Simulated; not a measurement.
# Dielectric response of HfO2 (110) films, part 2 of 7

Wanted: ε of fluorite HfO2 (110) by finite fields on slabs, and the band edges against the vacuum where run.

Plane-wave DFT, PBEsol, built-in PAW (the session's first sound run).

So far, gap on the k-mesh (eV): step 2 (relaxation, 12 atoms, units 4) 3.33.

## (3) The relaxed film, single point, 12 atoms, units 4

The film was relaxed beforehand; a single point on the relaxed positions gives its levels and potential.

The input, input.yaml:

```yaml
crystal:
  lattice:
    - [3.59210245, 0.0, 0.0]
    - [0.0, 5.08, 0.0]
    - [0.0, 0.0, 23.3881536726]
  atoms:
    - { symbol: Hf, position: [0.5, 0.5, 0.3976524297] }
    - { symbol: O, position: [0.0, 0.7375835041, 0.3839038801] }
    - { symbol: O, position: [0.0, 0.2624164959, 0.3839038801] }
    - { symbol: Hf, position: [0.0, 0.0, 0.4499606504] }
    - { symbol: O, position: [0.5, 0.2432587856, 0.4621673733] }
    - { symbol: O, position: [0.5, 0.7567412144, 0.4621673733] }
    - { symbol: Hf, position: [0.5, 0.5, 0.55003935] }
    - { symbol: O, position: [0.0, 0.7432587855, 0.5378326265] }
    - { symbol: O, position: [0.0, 0.2567412145, 0.5378326265] }
    - { symbol: Hf, position: [0.0, 0.0, 0.6023475706] }
    - { symbol: O, position: [0.5, 0.2375835063, 0.6160961198] }
    - { symbol: O, position: [0.5, 0.7624164937, 0.6160961198] }
kpoints:
  mp_grid: { grid: [8, 6, 1] }
hamiltonian:
  xc: pbesol
scf:
  occupations: { method: fixed }
  convergence: { dr2_threshold: 1.0e-09 }
efield:
  axis: 3
  dipole_correction: true
  ramp_position: 0.97
  ramp_width: 0.06
output:
  eigenvalues: true
  write_potential: true
  write_density: true
  volumetric_format: npy
```

Started as:

```
$ dft run input.yaml --threads 4 --pin off --max-ram 16384MiB --backend cpu --events-out ev --progress --plain --runs-dir out
```

Numbers of over 12 decimals in the logs are rounded to 6 here.

The program printed:

```text
[...]
Crystal: 12 atoms, lattice volume = 426.784 Å³
Basis set: ecut = 420 eV, 8287 PW (Γ)
Bands: 92, of which v1, the nominal top of the filled ones, is band 76 counted from 1 (75 counted from 0)
Symmetry: 4 space group operations
k-points: 20 of 48
[...]
SCF iter   1: F=—  HF=-66897.279753 eV  |F-HF|=—  |Δ(HF+E_count)|=         —  Δρ=9.23e-3  dr2=3.34e-1  ethr=1.77e-3  p=0.000 e·Å  D=9.14e-9 V/Å  ΔV_dip=-0.00 eV  dr2_dipole=7.11e-9  V_vac-E_F(+/−)=5.61/5.61 eV  ⟨swp⟩=4.9  Hψ=6486  notcnv=0  defer=238
[...]
SCF iter  11: F=-66897.212812 eV  HF=-66897.212812 eV  |F-HF|=4.66e-10  |Δ(HF+E_count)|=   1.19e-9  Δρ=2.65e-7  dr2=2.17e-10  ethr=1.00e-12  p=0.000 e·Å  D=1.03e-6 V/Å  ΔV_dip=-0.00 eV  dr2_dipole=3.85e-14  V_vac-E_F(+/−)=5.30/5.30 eV  ⟨swp⟩=15.2  Hψ=8243  notcnv=0
SCF 1 converged in 11 iterations: F = -66897.212812 eV  dr2 = 2.17e-10
[...]
SCF converged after 11 iterations
Free energy (F): -66897.212812 eV
[...]
Internal energy: -66897.212812 eV  (E = F + TS)
E sigma→0 (E₀):  -66897.212812 eV
Fermi energy:    1.210062 eV
Dipole field:    D = 0.000001 V/Å  (p = 0.000002 e·Å, saw-weighted, corrected)
Work function:   Φ+ = 5.3005 eV   Φ− = 5.3005 eV
[...]
--- Band table (eV; the first three rows and the last of 20) ---
  k-point 0: bands = [... 72 lower, 0.0100, 0.0591, 1.1433, 1.2101, 4.8164, 4.8297, 4.9426, 5.0344, ... 12 higher]
  k-point 1: bands = [... 72 lower, -0.2081, -0.1036, 0.7644, 0.8021, 4.9516, 4.9833, 5.0862, 5.1176, ... 12 higher]
  k-point 2: bands = [... 72 lower, -0.2272, -0.1173, -0.0407, -0.0221, 5.2380, 5.2558, 5.4221, 5.4967, ... 12 higher]
  k-point 19: bands = [... 72 lower, -0.1030, -0.1030, 0.1278, 0.1278, 5.5571, 5.5572, 5.7418, 5.7418, ... 12 higher]
```

The job ended after 32 s (4 threads of Arm Neoverse V1, shared host; peak memory 1.5 GiB).

In the SCF lines HF is the Harris–Foulkes energy and dr2 the Hartree energy of the density residual, in eV; the loop may stop once dr2 is under the threshold and the program's other checks hold. Hψ counts applications of the Hamiltonian.

This step gave:

* dipole along the normal: 2.01e-6 e·Å

Running mean over 1.796 Å of the planar mean; the ramp of the sawtooth is left out. Electron's electrostatic potential energy less the highest filled level against z:

| z (Å) | electron's electrostatic potential energy less the highest filled level (eV) |
| --- | --- |
| 3 | 5.30 |
| 4 | 5.30 |
| 5 | 5.30 |
| 6 | 5.29 |
| 7 | 5.16 |
| 8 | 1.78 |
| 9 | -5.60 |
| 10 | -8.54 |
| 11 | -5.44 |
| 12 | -4.25 |
| 13 | -7.97 |
| 14 | -7.52 |
| 15 | -1.45 |
| 16 | 4.79 |
| 17 | 5.28 |
| 18 | 5.30 |
| 19 | 5.30 |
| 20 | 5.30 |

The gap is 3.33 eV, with the valence edge 5.30 eV and the conduction edge 1.97 eV under the upper vacuum level.

## (4) Atoms held, 12 atoms, units 4, field 0.05 V/Å

A sawtooth potential applies the field, turning back in the middle of the vacuum. With the dipole correction the typed value is the field outside the slab. The induced dipole is small, so the SCF threshold is tight.

input.yaml: that of step 3 with these lines changed.

```diff
@@ -24,3 +24,3 @@
   occupations: { method: fixed }
-  convergence: { dr2_threshold: 1.0e-09 }
+  convergence: { dr2_threshold: 1.0e-10 }
 efield:
@@ -30,4 +30,4 @@
   ramp_width: 0.06
+  amplitude: 0.05
 output:
-  eigenvalues: true
   write_potential: true
```

The program printed:

```text
[...]
Crystal: 12 atoms, lattice volume = 426.784 Å³
Basis set: ecut = 420 eV, 8287 PW (Γ)
Bands: 92, of which v1, the nominal top of the filled ones, is band 76 counted from 1 (75 counted from 0)
Symmetry: 4 space group operations
k-points: 20 of 48
[...]
SCF iter   1: F=—  HF=-66913.541159 eV  |F-HF|=—  |Δ(HF+E_count)|=         —  Δρ=1.07e-1  dr2=5.61e1  ethr=3.10e-3  p=0.039 e·Å  D=1.67e-2 V/Å  ΔV_dip=-0.39 eV  dr2_dipole=2.60e-4  V_vac-E_F(+/−)=11.78/11.10 eV  ⟨swp⟩=4.2  Hψ=5964  notcnv=0  defer=242
[...]
SCF iter  15: F=-66897.213588 eV  HF=-66897.213588 eV  |F-HF|=3.49e-10  |Δ(HF+E_count)|=  2.18e-10  Δρ=9.78e-8  dr2=3.03e-11  ethr=1.00e-12  p=0.031 e·Å  D=1.32e-2 V/Å  ΔV_dip=-0.31 eV  dr2_dipole=2.71e-15  V_vac-E_F(+/−)=5.66/4.90 eV  ⟨swp⟩=14.9  Hψ=9111  notcnv=0
SCF 1 converged in 15 iterations: F = -66897.213588 eV  dr2 = 3.03e-11
[...]
SCF converged after 15 iterations
[...]
Free energy (F): -66897.213588 eV
[...]
Internal energy: -66897.213588 eV  (E = F + TS)
E sigma→0 (E₀):  -66897.213588 eV
Fermi energy:    1.217814 eV
Dipole field:    D = 0.013171 V/Å  (p = 0.031064 e·Å, saw-weighted, corrected)
Work function:   not extracted (applied field tilts the vacuum); planar V_es + V_field profile in the machine report
[...]
--- Band table (eV; the first three rows and the last of 20) ---
  k-point 0: bands = [... 72 lower, 0.0069, 0.0623, 1.1354, 1.2178, 4.7733, 4.8692, 4.9392, 5.0376, ... 12 higher]
  k-point 1: bands = [... 72 lower, -0.2107, -0.1006, 0.7524, 0.8141, 4.9156, 5.0159, 5.0783, 5.1254, ... 12 higher]
  k-point 2: bands = [... 72 lower, -0.2303, -0.1149, -0.0542, -0.0079, 5.1997, 5.2916, 5.4181, 5.5004, ... 12 higher]
  k-point 19: bands = [... 72 lower, -0.1213, -0.0841, 0.1134, 0.1426, 5.5233, 5.5904, 5.7274, 5.7558, ... 12 higher]
```

Run time: 39 s. Hardware: 4 threads; peak memory 1.5 GiB; 2.6 min of CPU time.

Numbers from this step:

| Property | Result |
| --- | --- |
| gap on the k-mesh | 3.318 eV |
| dipole along the normal | 0.03106 e·Å |

The dipole is 0.0311 e·Å, and the gap on the mesh 3.318 eV.

## (5) Single point, 12 atoms, units 4, field -0.05 V/Å

input.yaml: that of step 4 with these lines changed.

```diff
@@ -30,3 +30,3 @@
   ramp_width: 0.06
-  amplitude: 0.05
+  amplitude: -0.05
 output:
```

The program printed:

```text
[...]
Crystal: 12 atoms, lattice volume = 426.784 Å³
Basis set: ecut = 420 eV, 8287 PW (Γ)
Bands: 92, of which v1, the nominal top of the filled ones, is band 76 counted from 1 (75 counted from 0)
Symmetry: 4 space group operations
k-points: 20 of 48
[...]
k-point 0: bands = [... 72 lower, 0.0069, 0.0623, 1.1354, 1.2178, 4.7734, 4.8691, 4.9392, 5.0376, ... 12 higher]
  k-point 1: bands = [... 72 lower, -0.2107, -0.1006, 0.7524, 0.8141, 4.9157, 5.0157, 5.0783, 5.1254, ... 12 higher]
  k-point 2: bands = [... 72 lower, -0.2303, -0.1149, -0.0542, -0.0079, 5.1998, 5.2915, 5.4181, 5.5004, ... 12 higher]
  k-point 19: bands = [... 72 lower, -0.1213, -0.0841, 0.1134, 0.1426, 5.5233, 5.5904, 5.7274, 5.7558, ... 12 higher]
[key lines of the parts left out:]
SCF converged after 15 iterations
Free energy (F): -66897.213588 eV
Fermi energy:    1.217807 eV
Dipole field:    D = -0.013169 V/Å  (p = -0.031060 e·Å, saw-weighted, corrected)
```

The job ended after 39 s (4 threads; peak memory 1.5 GiB).

The dipole is -0.0311 e·Å, and the gap on the mesh 3.318 eV.

## (6) Response with the atoms held, 12 atoms, units 4

This step: plane-wave DFT, PBEsol, built-in PAW; response to a field along the normal, atoms held.

The two fields give this film's response with the atoms held: the electronic part.

This step gave:

- equivalent conductor thickness p/(ε₀AE): 6.160 Å
- distance between the outer atoms: 5.431 Å
- thickness: 7.184 Å

Local field over the applied field, running mean. From the potentials at -0.05 and 0.05 V/Å; running mean over 1.796 Å, taken twice. Table of local field over applied field by z:

| z (Å) | local field over applied field |
| --- | --- |
| 4.5 | 0.999 |
| 5.0 | 0.998 |
| 5.5 | 0.993 |
| 6.0 | 0.981 |
| 6.5 | 0.946 |
| 7.0 | 0.872 |
| 7.5 | 0.746 |
| 8.0 | 0.578 |
| 8.5 | 0.403 |
| 9.0 | 0.262 |
| 9.5 | 0.179 |
| 10.0 | 0.159 |
| 10.5 | 0.180 |
| 11.0 | 0.217 |
| 11.5 | 0.242 |
| 12.0 | 0.239 |
| 12.5 | 0.209 |
| 13.0 | 0.173 |
| 13.5 | 0.159 |
| 14.0 | 0.192 |
| 14.5 | 0.289 |
| 15.0 | 0.441 |
| 15.5 | 0.618 |
| 16.0 | 0.778 |
| 16.5 | 0.893 |
| 17.0 | 0.957 |
| 17.5 | 0.985 |
| 18.0 | 0.995 |
| 18.5 | 0.998 |
| 19.0 | 1.000 |

Electrons, planar mean, per unit field. The induced electron density by z:

z (Å), induced electron density (e/Å³ per V/Å) and a bar from the least value:
```
     4.09    0.00000 ###############
     4.53    0.00000 ###############
     4.97    0.00001 ###############
     5.26    0.00001 ###############
     5.70    0.00004 ###############
     6.14    0.00010 ###############
     6.58    0.00027 ################
     7.02    0.00069 ##################
     7.31    0.00121 ####################
     7.75    0.00248 #########################
     8.19    0.00362 ##############################
     8.62    0.00193 #######################
     9.06    0.00152 #####################
     9.50   -0.00066 ############
     9.79   -0.00056 #############
    10.23    0.00059 #################
    10.67   -0.00119 ##########
    11.11   -0.00120 ##########
    11.55   -0.00069 ############
    11.84    0.00069 ##################
    12.28    0.00120 ####################
    12.72    0.00119 ####################
    13.16   -0.00059 #############
    13.59    0.00056 #################
    13.89    0.00066 ##################
    14.33   -0.00152 #########
    14.76   -0.00193 #######
    15.20   -0.00362 
    15.64   -0.00248 #####
    16.08   -0.00121 ##########
    16.37   -0.00069 ############
    16.81   -0.00027 ##############
    17.25   -0.00010 ###############
    17.69   -0.00004 ###############
    18.13   -0.00001 ###############
    18.42   -0.00001 ###############
    18.86    0.00000 ###############
    19.30    0.00000 ###############
```

By hand: between -0.05 and 0.05 V/Å the dipole changes by 0.06212 e·Å, a slope of 0.6212 e·Å²/V. A perfect conductor of thickness t has p = ε₀AEt, so t = 180.95 × 0.6212 / 18.248 = 6.16 Å (e/ε₀ = 180.95 V·Å, A in Å²).

The induced dipole is that of a conductor 6.16 Å thick.

## (7) Field on, atoms free, 12 atoms, field 0.05 V/Å

This step: plane-wave DFT, PBEsol, built-in PAW.

Now the atoms may follow the field. A weak field makes forces of meV/Å to tens of meV/Å, so the force tolerance is set well below the usual one.

input.yaml: that of step 5 with these lines changed.

```diff
@@ -30,3 +30,6 @@
   ramp_width: 0.06
-  amplitude: -0.05
+  amplitude: 0.05
+relax:
+  f_tol: 0.0006
+  max_steps: 70
 output:
```

The program printed:

```text
[...]
Crystal: 12 atoms, lattice volume = 426.784 Å³
Basis set: ecut = 420 eV, 8287 PW (Γ), exchange–correlation on 50×72×320 points (8 copies of the dense FFT grid, shifted against one another)
Bands: 92, of which v1, the nominal top of the filled ones, is band 76 counted from 1 (75 counted from 0)
Symmetry: 4 space group operations
k-points: 20 of 48
[...]
SCF iter   1: F=—  HF=-66913.539736 eV  |F-HF|=—  |Δ(HF+E_count)|=         —  Δρ=1.07e-1  dr2=5.61e1  ethr=3.10e-3  p=0.039 e·Å  D=1.67e-2 V/Å  ΔV_dip=-0.39 eV  dr2_dipole=2.63e-4  V_vac-E_F(+/−)=11.78/11.10 eV  ⟨swp⟩=4.5  Hψ=5833  notcnv=0  defer=247
[...]
SCF iter  15: F=-66897.213388 eV  HF=-66897.213388 eV  |F-HF|=8.73e-11  |Δ(HF+E_count)|=  2.91e-10  Δρ=9.97e-8  dr2=3.34e-11  ethr=1.00e-12  p=0.031 e·Å  D=1.32e-2 V/Å  ΔV_dip=-0.31 eV  dr2_dipole=1.20e-14  V_vac-E_F(+/−)=5.66/4.90 eV  ⟨swp⟩=7.5  Hψ=10626  notcnv=0
SCF 1 converged in 15 iterations: F = -66897.213388 eV  dr2 = 3.34e-11
[...]
relax step   1: F+E_penalty+E_count = -66897.21338781 eV  Δ(F+E_penalty+E_count) = +0.000e0 eV  max|allowed force component| = 4.895e-2 eV/Å  Δτ_max = 0.0000 Å  (15 SCF iters, accepted)
[...]
SCF iter   9: F=-66897.213496 eV  HF=-66897.213496 eV  |F-HF|=4.37e-11  |Δ(HF+E_count)|=  1.75e-10  Δρ=8.01e-8  dr2=2.10e-11  ethr=1.00e-12  p=0.037 e·Å  D=1.57e-2 V/Å  ΔV_dip=-0.37 eV  dr2_dipole=2.29e-13  V_vac-E_F(+/−)=5.64/4.93 eV  ⟨swp⟩=8.0  Hψ=10937  notcnv=0
SCF 2 converged in 9 iterations: F = -66897.213496 eV  dr2 = 2.10e-11
relax step   2: F+E_penalty+E_count = -66897.21349603 eV  Δ(F+E_penalty+E_count) = -1.082e-4 eV  max|allowed force component| = 1.288e-2 eV/Å  Δτ_max = 0.0013 Å  (9 SCF iters, accepted)
SCF iter   1: F=—  HF=-66897.213737 eV  |F-HF|=—  |Δ(HF+E_count)|=         —  Δρ=3.50e-5  dr2=1.20e-5  ethr=2.16e-7  p=0.037 e·Å  D=1.57e-2 V/Å  ΔV_dip=-0.37 eV  dr2_dipole=2.98e-6  V_vac-E_F(+/−)=5.64/4.93 eV  ⟨swp⟩=2.0  Hψ=2437  notcnv=0  defer=226
[...]
SCF iter   7: F=-66897.213508 eV  HF=-66897.213508 eV  |F-HF|=3.93e-10  |Δ(HF+E_count)|=  2.04e-10  Δρ=1.75e-7  dr2=8.56e-11  ethr=1.00e-12  p=0.036 e·Å  D=1.52e-2 V/Å  ΔV_dip=-0.36 eV  dr2_dipole=2.11e-12  V_vac-E_F(+/−)=5.64/4.93 eV  ⟨swp⟩=8.2  Hψ=11545  notcnv=0
SCF 3 converged in 7 iterations: F = -66897.213508 eV  dr2 = 8.56e-11
relax step   3: F+E_penalty+E_count = -66897.21350832 eV  Δ(F+E_penalty+E_count) = -1.229e-5 eV  max|allowed force component| = 1.400e-3 eV/Å  Δτ_max = 0.0004 Å  (7 SCF iters, accepted)
[...]
relax step   4: F+E_penalty+E_count = -66897.21350854 eV  Δ(F+E_penalty+E_count) = -2.189e-7 eV  max|allowed force component| = 8.765e-4 eV/Å  Δτ_max = 0.0000 Å  (5 SCF iters, accepted)
SCF iter   1: F=—  HF=-66897.213509 eV  |F-HF|=—  |Δ(HF+E_count)|=         —  Δρ=1.48e-6  dr2=9.00e-9  ethr=1.84e-10  p=0.036 e·Å  D=1.52e-2 V/Å  ΔV_dip=-0.36 eV  dr2_dipole=6.59e-10  V_vac-E_F(+/−)=5.64/4.93 eV  ⟨swp⟩=3.0  Hψ=4734  notcnv=0  defer=225
[...]
SCF iter   4: F=-66897.213509 eV  HF=-66897.213509 eV  |F-HF|=4.37e-11  |Δ(HF+E_count)|=    0.00e0  Δρ=1.20e-7  dr2=4.46e-11  ethr=1.00e-12  p=0.036 e·Å  D=1.52e-2 V/Å  ΔV_dip=-0.36 eV  dr2_dipole=1.46e-12  V_vac-E_F(+/−)=5.64/4.93 eV  ⟨swp⟩=7.5  Hψ=10692  notcnv=0
SCF 5 converged in 4 iterations: F = -66897.213509 eV  dr2 = 4.46e-11
relax step   5: F+E_penalty+E_count = -66897.21350857 eV  Δ(F+E_penalty+E_count) = -3.254e-8 eV  max|allowed force component| = 3.314e-4 eV/Å  Δτ_max = 0.0000 Å  (4 SCF iters, accepted)
NSCF: frozen V_eff on 20 k-points
[...]
SCF converged after 4 iterations
[...]
Free energy (F): -66897.213509 eV
[...]
Internal energy: -66897.213509 eV  (E = F + TS)
E sigma→0 (E₀):  -66897.213509 eV
Fermi energy:    1.210570 eV
Dipole field:    D = 0.015213 V/Å  (p = 0.035880 e·Å, saw-weighted, corrected)
Work function:   not extracted (applied field tilts the vacuum); planar V_es + V_field profile in the machine report
[...]
--- Forces (eV/Å), atoms counted from 1 ---
  atom   1  Hf     0.00000000    -0.00000000    -0.00018708
  atom   2  O      0.00000000    -0.00008631    -0.00006144
  atom   3  O      0.00000000     0.00008631    -0.00006144
  atom   4  Hf     0.00000000     0.00000000     0.00033192
  atom   5  O      0.00000000     0.00000623     0.00003826
  atom   6  O      0.00000000    -0.00000623     0.00003826
  atom   7  Hf     0.00000000     0.00000000     0.00003260
  atom   8  O      0.00000000     0.00000672    -0.00005149
  atom   9  O      0.00000000    -0.00000672    -0.00005149
  atom  10  Hf     0.00000000    -0.00000000    -0.00001308
  atom  11  O      0.00000000     0.00003640    -0.00000435
  atom  12  O      0.00000000    -0.00003640    -0.00000435
  max |Σ_I F_I| component: 6.33e-6 eV/Å
--- Band table (eV; the first three rows and the last of 20) ---
  k-point 0: bands = [... 72 lower, 0.0093, 0.0601, 1.1432, 1.2106, 4.7909, 4.8529, 4.9423, 5.0350, ... 12 higher]
  k-point 1: bands = [... 72 lower, -0.2084, -0.1030, 0.7640, 0.8030, 4.9325, 5.0000, 5.0852, 5.1188, ... 12 higher]
  k-point 2: bands = [... 72 lower, -0.2273, -0.1169, -0.0416, -0.0209, 5.2184, 5.2736, 5.4216, 5.4971, ... 12 higher]
  k-point 19: bands = [... 72 lower, -0.1105, -0.0950, 0.1231, 0.1330, 5.5405, 5.5736, 5.7374, 5.7463, ... 12 higher]
--- Relaxed structure (5 steps of the walk, 5 accepted, 0 SCFs on fresh bases) ---
  F+E_penalty+E_count = -66897.21350857 eV   max|allowed force component| = 3.314e-4 eV/Å
  atoms:
    - { symbol: Hf, position: [0.5, 0.500000, 0.397686] }
    - { symbol: O, position: [0, 0.737608, 0.383880] }
    - { symbol: O, position: [0, 0.262392, 0.383880] }
    - { symbol: Hf, position: [0, 0, 0.450005] }
    - { symbol: O, position: [0.5, 0.243209, 0.462156] }
    - { symbol: O, position: [0.5, 0.756791, 0.462156] }
    - { symbol: Hf, position: [0.5, 0.500000, 0.550078] }
    - { symbol: O, position: [0, 0.743319, 0.537818] }
    - { symbol: O, position: [0, 0.256681, 0.537818] }
    - { symbol: Hf, position: [0, 0, 0.602385] }
    - { symbol: O, position: [0.5, 0.237564, 0.616069] }
    - { symbol: O, position: [0.5, 0.762436, 0.616069] }
```

It took 96 s on 4 threads; peak memory 1.3 GiB.

Hardly anything moved in the relaxation; the energy changed by under 0.2 meV an atom.

Numbers from this step:

```yaml
gap_on_the_k_mesh: 3.330 eV
dipole_along_the_normal: 0.03588 e·Å
```

The relaxation took 5 steps and lowered the energy by 1.2e-4 eV; the largest force on the free atoms ends at 3.3e-4 eV/Å.

The dipole is 0.0359 e·Å, and the gap on the mesh 3.330 eV.

## (8) Field on, atoms free, 12 atoms, field -0.05 V/Å

The opposite sign, again from the field-free geometry; the difference of the two cancels what relaxes without a field.

input.yaml: that of step 7 with these lines changed.

```diff
@@ -30,3 +30,3 @@
   ramp_width: 0.06
-  amplitude: 0.05
+  amplitude: -0.05
 relax:
```

The program printed:

```text
[...]
Crystal: 12 atoms, lattice volume = 426.784 Å³
Basis set: ecut = 420 eV, 8287 PW (Γ), exchange–correlation on 50×72×320 points (8 copies of the dense FFT grid, shifted against one another)
Bands: 92, of which v1, the nominal top of the filled ones, is band 76 counted from 1 (75 counted from 0)
Symmetry: 4 space group operations
k-points: 20 of 48
[...]
- { symbol: Hf, position: [0.0, 0, 0.449922] }
    - { symbol: O, position: [0.5, 0.243319, 0.462182] }
    - { symbol: O, position: [0.5, 0.756681, 0.462182] }
    - { symbol: Hf, position: [0.5, 0.500000, 0.549995] }
    - { symbol: O, position: [0.0, 0.743209, 0.537844] }
    - { symbol: O, position: [0.0, 0.256791, 0.537844] }
    - { symbol: Hf, position: [0.0, 0, 0.602314] }
    - { symbol: O, position: [0.5, 0.237608, 0.616120] }
    - { symbol: O, position: [0.5, 0.762392, 0.616120] }
[key lines of the parts left out:]
SCF converged after 4 iterations
Free energy (F): -66897.213509 eV
Fermi energy:    1.210570 eV
Dipole field:    D = -0.015213 V/Å  (p = -0.035880 e·Å, saw-weighted, corrected)
```

The job ended after 97 s (4 threads; peak memory 1.3 GiB).

Hardly anything moved in the relaxation; the energy changed by under 0.2 meV an atom.

The relaxation took 5 steps and lowered the energy by 1.2e-4 eV; the largest force on the free atoms ends at 3.3e-4 eV/Å.

The dipole is -0.0359 e·Å, and the gap on the mesh 3.330 eV.

(Continued in part 3 of 7.)

[Logs are printed without paths, hosts, clocks, repeated set-up lines and the standing remarks that a program may print on its own settings, such as how far it seeks lower states.]

[Hosts, paths, dates, database ids (printed as entryN), source tags and the programs' standing remarks are cut or masked in the printed files.]

[Maps of the electrostatic potential energy from the program leave out the sawtooth potential of an applied field or a dipole correction, so their vacuum need not be flat; planar profiles and work functions include it.]
